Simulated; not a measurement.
# Cs on Os(0001): change of the work function

How does Cs on the hcp site change the work function of Os(0001) as the layer fills?

Main program and level: unnamed code; plane-wave DFT, PBE, built-in PAW, in the first sound run; inputs show where later runs differ.

## Step 1: Starting point

The cell holds 4 atoms: 4 Os. Cell: a = 2.740 Å, b = 2.740 Å, c = 24.490 Å, α = 90.0°, β = 90.0°, γ = 60.0°. Vacuum lies along c.

## Step 2: The clean slab

The bare slab comes first, as the zero from which every change is counted. The two lowest layers are held at bulk places and the upper ones relax. The dipole correction removes the false field that a one-sided slab makes across the periodic vacuum, so each face gets a flat vacuum level of its own.

Contents of input.yaml:

```yaml
crystal:
  lattice:
    - [2.74, 0.0, 0.0]
    - [1.37, 2.3729096064, 0.0]
    - [0.0, 0.0, 24.48969]
  atoms:
    - { symbol: Os, position: [0.6666666667, 0.6666666667, 0.3675015894] }
    - { symbol: Os, position: [0.0, 0.0, 0.4558338631] }
    - { symbol: Os, position: [0.6666666667, 0.6666666667, 0.5441661369] }
    - { symbol: Os, position: [0.0, 0.0, 0.6324984106] }
kpoints:
  mp_grid: { grid: [13, 13, 1] }
hamiltonian:
  xc: pbe
scf:
  occupations: { method: fermi_dirac, width: 0.1 }
  convergence: { dr2_threshold: 1.0e-08 }
efield:
  axis: 3
  dipole_correction: true
  ramp_position: 0.97
  ramp_width: 0.06
relax:
  f_tol: 0.02
  max_steps: 60
  constraints: [{ sites: [0, 1] }]
output:
  write_potential: true
  write_density: true
  volumetric_format: npy
```

Started as:

```
$ dft run input.yaml --threads 4 --pin off --max-ram 12288MiB --backend cpu --events-out ev --progress --plain --runs-dir out
```

Numbers of over 12 decimals in the logs are rounded to 6 here.

The log of the run:

```text
Engine: dft, aarch64-unknown-linux-gnu
Pseudopotentials: kind: paw
Pseudopotential: Os, paw, valence charge 16, recommended cutoff 420 eV (normal), Os.paw
Functional definition: PBE
  parameter kappa = 0.804
  parameter beta = 0.066725
  exchange = pbe_x(kappa = kappa, mu = beta*pi^2/3)
  correlation = pbe_c(beta = beta)
Crystal: 4 atoms, lattice volume = 159.226 Å³
Basis set: ecut = 420 eV, 3123 PW (Γ), exchange–correlation on 40×40×360 points (8 copies of the dense FFT grid, shifted against one another)
Bands: 39, of which v1, the nominal top of the filled ones, is band 32 counted from 1 (31 counted from 0)
Symmetry: 6 space group operations
k-points: 21 of 169 (time reversal used)
Non-local potential: Os, projectors of the file, l = 0: 3, l = 1: 2, l = 2: 2, l = 3: 1
PAW form: soft (Blöchl's): semilocal exchange-correlation on the pseudo side does not see the compensation charge
PAW one-centre angular grid: Os, 590 points (default); XC on 64 Gauss nodes
Initial density: superposition of atomic densities (neutral atoms: chi_scale 0, normalization atom), corrected by the library's trained network
Initial wavefunctions: pseudopotential atomic-orbital guess
Functional: x = pbe(κ = 0.804, μ = 0.219515), c = pbe(β = 0.066725)
SCF iter   1: F=—  HF=-45535.769558 eV  |F-HF|=—  |Δ(HF+E_count)|=         —  Δρ=6.38e-3  dr2=1.84e-1  ethr=1.77e-3  p=0.000 e·Å  D=1.89e-14 V/Å  ΔV_dip=-0.00 eV  dr2_dipole=1.34e-7  V_vac-E_F(+/−)=5.35/5.35 eV  ⟨swp⟩=8.3  Hψ=3989  notcnv=0
efield: sawtooth ramp at fractional position 0.9700 (set: `efield.ramp_position`, or a place that a band, a saddle search or an elastic batch's reference lends), width 0.0600; the density the first Hamiltonian is built on has a dipole p = 0.000 e·Å; the dipole correction subtracts the counter field D = 1.89e-14 V/Å, which shifts the + side's vacuum level by -0.00 eV against the − side's; the planar-averaged density in the ramp window peaks in size at 4.3e-5 e/Å³
preconditioner: auto → LDOS  [metal: Δε(μ)=0.079 eV  Ē_g=5.632 eV  σ=0.100 eV  W_gap=0.19  n_scr=18 (ndim 8)  ℏωp=16.6 eV  f_vac=0.579  D(μ)=3.43/eV (n_scr^D=14)  β→1.0]
SCF iter   2: F=—  HF=-45535.779361 eV  |F-HF|=—  |Δ(HF+E_count)|=   9.80e-3  Δρ=2.53e-3  dr2=3.22e-2  ethr=2.88e-4  p=-0.000 e·Å  D=-3.40e-5 V/Å  ΔV_dip=0.00 eV  dr2_dipole=9.56e-7  V_vac-E_F(+/−)=5.37/5.37 eV  ⟨swp⟩=2.0  Hψ=1419  notcnv=0
SCF iter   3: F=—  HF=-45535.774988 eV  |F-HF|=—  |Δ(HF+E_count)|=   4.37e-3  Δρ=1.19e-3  dr2=8.32e-3  ethr=5.03e-5  p=0.000 e·Å  D=3.72e-5 V/Å  ΔV_dip=-0.00 eV  dr2_dipole=2.79e-7  V_vac-E_F(+/−)=5.42/5.42 eV  ⟨swp⟩=2.6  Hψ=1507  notcnv=0
SCF iter   4: F=—  HF=-45535.773286 eV  |F-HF|=—  |Δ(HF+E_count)|=   1.70e-3  Δρ=2.55e-4  dr2=2.03e-4  ethr=1.30e-5  p=-0.000 e·Å  D=-4.60e-6 V/Å  ΔV_dip=0.00 eV  dr2_dipole=2.58e-8  V_vac-E_F(+/−)=5.40/5.40 eV  ⟨swp⟩=2.2  Hψ=1208  notcnv=0
SCF iter   5: F=—  HF=-45535.773282 eV  |F-HF|=—  |Δ(HF+E_count)|=   4.57e-6  Δρ=7.06e-5  dr2=5.73e-6  ethr=3.18e-7  p=0.000 e·Å  D=1.65e-6 V/Å  ΔV_dip=-0.00 eV  dr2_dipole=1.86e-9  V_vac-E_F(+/−)=5.40/5.40 eV  ⟨swp⟩=3.4  Hψ=1700  notcnv=0
SCF iter   6: F=—  HF=-45535.773302 eV  |F-HF|=—  |Δ(HF+E_count)|=   2.09e-5  Δρ=1.84e-5  dr2=1.10e-6  ethr=8.95e-9  p=-0.000 e·Å  D=-2.48e-6 V/Å  ΔV_dip=0.00 eV  dr2_dipole=4.83e-10  V_vac-E_F(+/−)=5.40/5.40 eV  ⟨swp⟩=2.8  Hψ=1380  notcnv=0
SCF iter   7: F=—  HF=-45535.773303 eV  |F-HF|=—  |Δ(HF+E_count)|=   8.00e-7  Δρ=5.71e-6  dr2=5.33e-8  ethr=1.72e-9  p=0.000 e·Å  D=2.36e-7 V/Å  ΔV_dip=-0.00 eV  dr2_dipole=3.26e-11  V_vac-E_F(+/−)=5.40/5.40 eV  ⟨swp⟩=2.9  Hψ=1290  notcnv=0
SCF iter   8: F=-45535.773303 eV  HF=-45535.773303 eV  |F-HF|=4.31e-9  |Δ(HF+E_count)|=   1.07e-7  Δρ=1.63e-6  dr2=7.71e-9  ethr=1.56e-11  p=-0.000 e·Å  D=-1.43e-6 V/Å  ΔV_dip=0.00 eV  dr2_dipole=2.81e-11  V_vac-E_F(+/−)=5.40/5.40 eV  ⟨swp⟩=11.8  Hψ=6413  notcnv=0
SCF 1 converged in 8 iterations: F = -45535.773303 eV  dr2 = 7.71e-9
  greatest PAW one-centre occupation: 1.000 electrons in one spin orbital (limit 2), on the Os atom at site 2 (counted from 0), in its partial waves of l = 0
relax step   1: F+E_penalty+E_count = -45535.77330329 eV  Δ(F+E_penalty+E_count) = +0.000e0 eV  max|allowed force component| = 6.775e-1 eV/Å  Δτ_max = 0.0000 Å  (8 SCF iters, accepted)
Initial density: handed on by an earlier stage of this run
Initial wavefunctions: those handed on with the density
iter 1 solved again at ethr=3.99e-4 eV; its pass at ethr=3.10e-3 eV (dr2=2.55e-1 eV) is discarded
SCF iter   1: F=—  HF=-45535.775211 eV  |F-HF|=—  |Δ(HF+E_count)|=         —  Δρ=5.09e-3  dr2=2.28e-1  ethr=3.99e-4  p=-0.000 e·Å  D=-2.19e-6 V/Å  ΔV_dip=0.00 eV  dr2_dipole=6.96e-2  V_vac-E_F(+/−)=5.38/5.38 eV  ⟨swp⟩=2.0  Hψ=3141  notcnv=0
efield: sawtooth ramp at fractional position 0.9700 (set: `efield.ramp_position`, or a place that a band, a saddle search or an elastic batch's reference lends), width 0.0600; the density the first Hamiltonian is built on has a dipole p = -0.000 e·Å; the dipole correction subtracts the counter field D = -2.19e-6 V/Å, which shifts the + side's vacuum level by +0.00 eV against the − side's; the planar-averaged density in the ramp window peaks in size at 7.7e-6 e/Å³
preconditioner: auto → LDOS  [metal: Δε(μ)=0.054 eV  Ē_g=5.729 eV  σ=0.100 eV  W_gap=0.13  n_scr=18 (ndim 8)  ℏωp=16.6 eV  f_vac=0.581  D(μ)=3.49/eV (n_scr^D=14)  β→1.0]
SCF iter   2: F=—  HF=-45535.781641 eV  |F-HF|=—  |Δ(HF+E_count)|=   6.43e-3  Δρ=4.03e-3  dr2=9.71e-2  ethr=3.55e-4  p=0.005 e·Å  D=5.26e-3 V/Å  ΔV_dip=-0.13 eV  dr2_dipole=2.76e-4  V_vac-E_F(+/−)=5.24/5.36 eV  ⟨swp⟩=2.5  Hψ=1425  notcnv=0
SCF iter   3: F=—  HF=-45535.761481 eV  |F-HF|=—  |Δ(HF+E_count)|=   2.02e-2  Δρ=5.90e-4  dr2=2.26e-3  ethr=1.52e-4  p=0.003 e·Å  D=3.48e-3 V/Å  ΔV_dip=-0.09 eV  dr2_dipole=3.83e-4  V_vac-E_F(+/−)=5.29/5.38 eV  ⟨swp⟩=2.6  Hψ=1388  notcnv=0
SCF iter   4: F=—  HF=-45535.761126 eV  |F-HF|=—  |Δ(HF+E_count)|=   3.56e-4  Δρ=2.75e-4  dr2=3.57e-4  ethr=3.54e-6  p=0.003 e·Å  D=3.06e-3 V/Å  ΔV_dip=-0.07 eV  dr2_dipole=2.79e-5  V_vac-E_F(+/−)=5.30/5.37 eV  ⟨swp⟩=2.5  Hψ=1372  notcnv=0
SCF iter   5: F=—  HF=-45535.761085 eV  |F-HF|=—  |Δ(HF+E_count)|=   4.04e-5  Δρ=1.09e-4  dr2=2.15e-5  ethr=5.57e-7  p=0.003 e·Å  D=2.97e-3 V/Å  ΔV_dip=-0.07 eV  dr2_dipole=4.16e-6  V_vac-E_F(+/−)=5.30/5.37 eV  ⟨swp⟩=2.3  Hψ=1254  notcnv=0
[...]
SCF iter   2: F=—  HF=-45535.796120 eV  |F-HF|=—  |Δ(HF+E_count)|=   4.16e-4  Δρ=2.18e-3  dr2=3.20e-2  ethr=1.38e-4  p=-0.000 e·Å  D=-1.91e-5 V/Å  ΔV_dip=0.00 eV  dr2_dipole=4.92e-4  V_vac-E_F(+/−)=5.39/5.39 eV  ⟨swp⟩=2.0  Hψ=1373  notcnv=0
SCF iter   3: F=—  HF=-45535.790623 eV  |F-HF|=—  |Δ(HF+E_count)|=   5.50e-3  Δρ=3.56e-4  dr2=1.37e-3  ethr=5.00e-5  p=0.001 e·Å  D=1.06e-3 V/Å  ΔV_dip=-0.03 eV  dr2_dipole=4.67e-4  V_vac-E_F(+/−)=5.36/5.38 eV  ⟨swp⟩=2.7  Hψ=1342  notcnv=0
SCF iter   4: F=—  HF=-45535.790568 eV  |F-HF|=—  |Δ(HF+E_count)|=   5.50e-5  Δρ=1.67e-4  dr2=1.09e-4  ethr=2.14e-6  p=0.001 e·Å  D=9.99e-4 V/Å  ΔV_dip=-0.02 eV  dr2_dipole=3.22e-7  V_vac-E_F(+/−)=5.36/5.38 eV  ⟨swp⟩=2.8  Hψ=1433  notcnv=0
SCF iter   5: F=—  HF=-45535.790556 eV  |F-HF|=—  |Δ(HF+E_count)|=   1.21e-5  Δρ=6.38e-5  dr2=8.74e-6  ethr=1.70e-7  p=0.001 e·Å  D=1.06e-3 V/Å  ΔV_dip=-0.03 eV  dr2_dipole=1.45e-7  V_vac-E_F(+/−)=5.36/5.38 eV  ⟨swp⟩=2.5  Hψ=1300  notcnv=0
SCF iter   6: F=—  HF=-45535.790576 eV  |F-HF|=—  |Δ(HF+E_count)|=   2.06e-5  Δρ=2.68e-5  dr2=1.59e-6  ethr=1.37e-8  p=0.001 e·Å  D=1.16e-3 V/Å  ΔV_dip=-0.03 eV  dr2_dipole=2.17e-8  V_vac-E_F(+/−)=5.35/5.38 eV  ⟨swp⟩=2.9  Hψ=1462  notcnv=0
SCF iter   7: F=—  HF=-45535.790577 eV  |F-HF|=—  |Δ(HF+E_count)|=   1.14e-6  Δρ=8.01e-6  dr2=2.14e-7  ethr=2.49e-9  p=0.001 e·Å  D=1.19e-3 V/Å  ΔV_dip=-0.03 eV  dr2_dipole=3.87e-8  V_vac-E_F(+/−)=5.35/5.38 eV  ⟨swp⟩=2.1  Hψ=1202  notcnv=0
SCF iter   8: F=-45535.790578 eV  HF=-45535.790578 eV  |F-HF|=1.37e-8  |Δ(HF+E_count)|=   1.85e-7  Δρ=1.59e-6  dr2=7.42e-9  ethr=1.56e-11  p=0.001 e·Å  D=1.21e-3 V/Å  ΔV_dip=-0.03 eV  dr2_dipole=1.02e-9  V_vac-E_F(+/−)=5.35/5.38 eV  ⟨swp⟩=9.9  Hψ=6885  notcnv=0
SCF 3 converged in 8 iterations: F = -45535.790578 eV  dr2 = 7.42e-9
relax step   3: F+E_penalty+E_count = -45535.79057755 eV  Δ(F+E_penalty+E_count) = -1.727e-2 eV  max|allowed force component| = 7.973e-2 eV/Å  Δτ_max = 0.0418 Å  (8 SCF iters, accepted)
SCF iter   1: F=—  HF=-45535.790798 eV  |F-HF|=—  |Δ(HF+E_count)|=         —  Δρ=2.20e-4  dr2=3.65e-4  ethr=7.60e-6  p=0.001 e·Å  D=1.21e-3 V/Å  ΔV_dip=-0.03 eV  dr2_dipole=1.02e-4  V_vac-E_F(+/−)=5.35/5.38 eV  ⟨swp⟩=2.1  Hψ=1456  notcnv=0
efield: sawtooth ramp at fractional position 0.9700 (set: `efield.ramp_position`, or a place that a band, a saddle search or an elastic batch's reference lends), width 0.0600; the density the first Hamiltonian is built on has a dipole p = 0.001 e·Å; the dipole correction subtracts the counter field D = 1.21e-3 V/Å, which shifts the + side's vacuum level by -0.03 eV against the − side's; the planar-averaged density in the ramp window peaks in size at 5.1e-6 e/Å³
preconditioner: auto → LDOS  [metal: Δε(μ)=0.010 eV  Ē_g=5.651 eV  σ=0.100 eV  W_gap=0.02  n_scr=18 (ndim 8)  ℏωp=16.6 eV  f_vac=0.581  D(μ)=3.45/eV (n_scr^D=14)  β→1.0]
SCF iter   2: F=—  HF=-45535.790819 eV  |F-HF|=—  |Δ(HF+E_count)|=   2.04e-5  Δρ=2.06e-4  dr2=2.59e-4  ethr=5.71e-7  p=0.001 e·Å  D=9.23e-4 V/Å  ΔV_dip=-0.02 eV  dr2_dipole=7.22e-9  V_vac-E_F(+/−)=5.36/5.38 eV  ⟨swp⟩=3.2  Hψ=1645  notcnv=0
SCF iter   3: F=—  HF=-45535.790768 eV  |F-HF|=—  |Δ(HF+E_count)|=   5.06e-5  Δρ=3.72e-5  dr2=7.60e-6  ethr=4.05e-7  p=0.001 e·Å  D=1.06e-3 V/Å  ΔV_dip=-0.03 eV  dr2_dipole=1.25e-6  V_vac-E_F(+/−)=5.36/5.38 eV  ⟨swp⟩=2.5  Hψ=1340  notcnv=0
SCF iter   4: F=—  HF=-45535.790778 eV  |F-HF|=—  |Δ(HF+E_count)|=   9.76e-6  Δρ=1.03e-5  dr2=3.35e-7  ethr=1.19e-8  p=0.001 e·Å  D=1.07e-3 V/Å  ΔV_dip=-0.03 eV  dr2_dipole=4.50e-10  V_vac-E_F(+/−)=5.36/5.38 eV  ⟨swp⟩=2.9  Hψ=1531  notcnv=0
SCF iter   5: F=—  HF=-45535.790778 eV  |F-HF|=—  |Δ(HF+E_count)|=   3.45e-8  Δρ=4.62e-6  dr2=3.32e-8  ethr=5.24e-10  p=0.001 e·Å  D=1.07e-3 V/Å  ΔV_dip=-0.03 eV  dr2_dipole=2.09e-9  V_vac-E_F(+/−)=5.36/5.38 eV  ⟨swp⟩=3.1  Hψ=1507  notcnv=0
SCF iter   6: F=—  HF=-45535.790778 eV  |F-HF|=—  |Δ(HF+E_count)|=   6.90e-8  Δρ=1.87e-6  dr2=1.01e-8  ethr=1.56e-11  p=0.001 e·Å  D=1.08e-3 V/Å  ΔV_dip=-0.03 eV  dr2_dipole=4.38e-11  V_vac-E_F(+/−)=5.36/5.38 eV  ⟨swp⟩=11.0  Hψ=6159  notcnv=0
SCF iter   7: F=-45535.790778 eV  HF=-45535.790778 eV  |F-HF|=1.30e-9  |Δ(HF+E_count)|=   1.45e-8  Δρ=4.39e-7  dr2=7.24e-10  ethr=1.56e-11  p=0.001 e·Å  D=1.08e-3 V/Å  ΔV_dip=-0.03 eV  dr2_dipole=5.70e-11  V_vac-E_F(+/−)=5.36/5.38 eV  ⟨swp⟩=10.1  Hψ=5607  notcnv=0
SCF 4 converged in 7 iterations: F = -45535.790778 eV  dr2 = 7.24e-10
relax step   4: F+E_penalty+E_count = -45535.79077783 eV  Δ(F+E_penalty+E_count) = -2.003e-4 eV  max|allowed force component| = 5.469e-3 eV/Å  Δτ_max = 0.0041 Å  (7 SCF iters, accepted)
NSCF: frozen V_eff on 21 k-points
the band table was solved once a step of the walk had ended and its energy, with any forces and stress, was formed, with the checks that follow a solve (3646 applications of the Hamiltonian). They found nothing against the state; the energy, forces and stress were not computed again (output.eigenvalues in the input reference)
WARN: The output density's exchange-correlation potential varies sharply where the density is thin. Do not read a vacuum level from v_tot or v_xc, or from such a field of the output density. On a cell that repeats whose density bears no net charge and no dipole along the vacuum's axis use v_es (v_loc + v_h of the components); under efield.dipole_correction with no amplitude use v_es + v_field, which holds any externa [...]
SCF converged after 7 iterations
Free energy (F): -45535.790778 eV
Harris-Foulkes:  -45535.790778 eV  (|F-HF|=1.30e-9)
Internal energy: -45535.673153 eV  (E = F + TS)
E sigma→0 (E₀):  -45535.731965 eV
Entropy (-TS):   -0.117625 eV (-29.406 meV/atom)
Fermi energy:    5.697251 eV
Dipole field:    D = 0.001093 V/Å  (p = 0.000962 e·Å, saw-weighted, corrected)
Work function:   Φ+ = 5.3571 eV   Φ− = 5.3839 eV
Levels:          The Fermi level and band energies are counted from a zero that moves with the ramp; work functions are not
--- Per-component energies (eV) ---
  E_band       = -1543.138981
  E_kinetic    = 2241.701248
  E_local      = -102954.254791  (includes V_loc(G=0)·N_el)
  E_nonlocal   = -7.937636
  E_hartree    = 50572.751536
  E_xc         = -1063.110518
  E_vxc        = -1131.115062  (∫ρ·V_xc dr)
  E_paw        = -36046.500469  (= ΣΔE_a)
  E_vpaw       = -837.038490  (= ΣTr[D̂ρ^β])
  E_aug_tail   = -0.000336  (compensation charges beyond the density's cutoff)
  E_efield     = 0.000001  (sawtooth field / dipole correction)
  E_vefield    = 0.000383  (∫n·V_field dr)
  E_ewald      = 41721.677812
  E_smearing   = -0.117625  (= −TS)
  E_closure    = 0.000000  (closes the sum)
  Σ components = -45535.790778   (vs F -45535.790778, Δ=0.00e0)
--- Forces (eV/Å), atoms counted from 1 ---
  atom   1  Os     0.00000000    -0.00000000     0.61962236
  atom   2  Os    -0.00000000     0.00000000    -0.61784346
  atom   3  Os     0.00000000    -0.00000000     0.00368508
  atom   4  Os     0.00000000     0.00000000    -0.00546857
  max |Σ_I F_I| component: 4.59e-6 eV/Å
--- Band table (eV; the first three rows and the last of 21) ---
  k-point 0: bands = [... 28 lower, 3.3563, 3.5027, 3.5027, 4.9008, 4.9008, 5.1089, 6.0952, 6.1259, ... 3 higher]
  k-point 1: bands = [... 28 lower, 3.4913, 3.5082, 3.6707, 4.6228, 4.8371, 5.0112, 5.3871, 6.0596, ... 3 higher]
  k-point 2: bands = [... 28 lower, 3.4670, 3.8372, 4.0448, 4.1684, 4.5457, 4.9051, 5.3021, 5.9414, ... 3 higher]
  k-point 20: bands = [... 28 lower, 3.4480, 4.2252, 5.0837, 6.5466, 6.6016, 6.8681, 7.3253, 7.5985, ... 3 higher]
--- Relaxed structure (4 steps of the walk, 3 accepted, 0 SCFs on fresh bases) ---
  F+E_penalty+E_count = -45535.79077783 eV   max|allowed force component| = 5.469e-3 eV/Å
  atoms:
    - { symbol: Os, position: [0.666667, 0.666667, 0.3675015894] }
    - { symbol: Os, position: [0.0, 0.0, 0.4558338631] }
    - { symbol: Os, position: [0.666667, 0.666667, 0.544814] }
    - { symbol: Os, position: [-1.0192209557093963e-18, 0, 0.630958] }
```

Run time: 15 s. Hardware: 4 threads of Arm Neoverse V1, shared host; peak memory 0.47 GiB.

The steps of the relaxation:

| step | energy less that of the first step (eV) | largest force component (eV/Å) |
| --- | --- | --- |
| 1 | 0.0000 | 0.6775 |
| 2 | 0.0122 | 0.9605 |
| 3 | -0.0173 | 0.0797 |
| 4 | -0.0175 | 0.0055 |

Relaxation step 2 was tried and not accepted.

Forces are held to the 6 operations that the run works with; a distortion that breaks them can't arise in this run.

The atoms that moved most (Å):

```
atom     dx     dy      dz  length
 Os4  0.000  0.000  -0.038   0.038
 Os3  0.000  0.000   0.016   0.016
```

The relaxed structure:

```xyz
4
Lattice="2.7400 0.0000 0.0000 1.3700 2.3729 0.0000 0.0000 0.0000 24.4897" Properties=species:S:1:pos:R:3
Os    2.7400    1.5819    9.0000
Os    0.0000    0.0000   11.1632
Os    2.7400    1.5819   13.3423
Os    0.0000    0.0000   15.4520
```

Numbers from this step:

- energy at zero smearing: -45535.7320 eV
- work function, upper face: 5.357 eV
- work function, lower face: 5.384 eV
- dipole along the normal: 9.62e-4 e·Å
- step between the vacuum levels: -0.02676 eV

Running mean over 2.16323 Å of the planar mean; the ramp of the sawtooth is left out. The electron's electrostatic potential energy less the Fermi level by z:

| z (Å) | electron's electrostatic potential energy less the Fermi level (eV) |
| --- | --- |
| 3.0 | 5.38 |
| 3.5 | 5.38 |
| 4.0 | 5.38 |
| 4.5 | 5.38 |
| 5.0 | 5.38 |
| 5.5 | 5.36 |
| 6.0 | 5.29 |
| 6.5 | 5.03 |
| 7.0 | 4.05 |
| 7.5 | 0.744 |
| 8.0 | -5.05 |
| 8.5 | -10.2 |
| 9.0 | -12.2 |
| 9.5 | -12.6 |
| 10.0 | -12.8 |
| 10.5 | -12.9 |
| 11.0 | -13.0 |
| 11.5 | -13.0 |
| 12.0 | -12.9 |
| 12.5 | -12.9 |
| 13.0 | -13.0 |
| 13.5 | -13.2 |
| 14.0 | -13.4 |
| 14.5 | -13.4 |
| 15.0 | -13.0 |
| 15.5 | -12.3 |
| 16.0 | -9.85 |
| 16.5 | -4.51 |
| 17.0 | 1.17 |
| 17.5 | 4.17 |
| 18.0 | 5.03 |
| 18.5 | 5.27 |
| 19.0 | 5.33 |
| 19.5 | 5.35 |
| 20.0 | 5.36 |
| 20.5 | 5.36 |
| 21.0 | 5.36 |

The relaxation took 4 steps and lowered the energy by 0.017 eV; the largest force on the free atoms ends at 0.0055 eV/Å.

The work function of the upper face is 5.36 eV.

(Part 1 of 5 ends here.)

[Logs are printed without paths, hosts, clocks, repeated set-up lines and the standing remarks that a program may print on its own settings, such as how far it seeks lower states.]

[Hosts, paths, dates, database ids (printed as entryN), source tags and the programs' standing remarks are cut or masked in the printed files.]

[Maps of the electrostatic potential energy from the program leave out the sawtooth potential of an applied field or a dipole correction, so their vacuum need not be flat; planar profiles and work functions include it.]
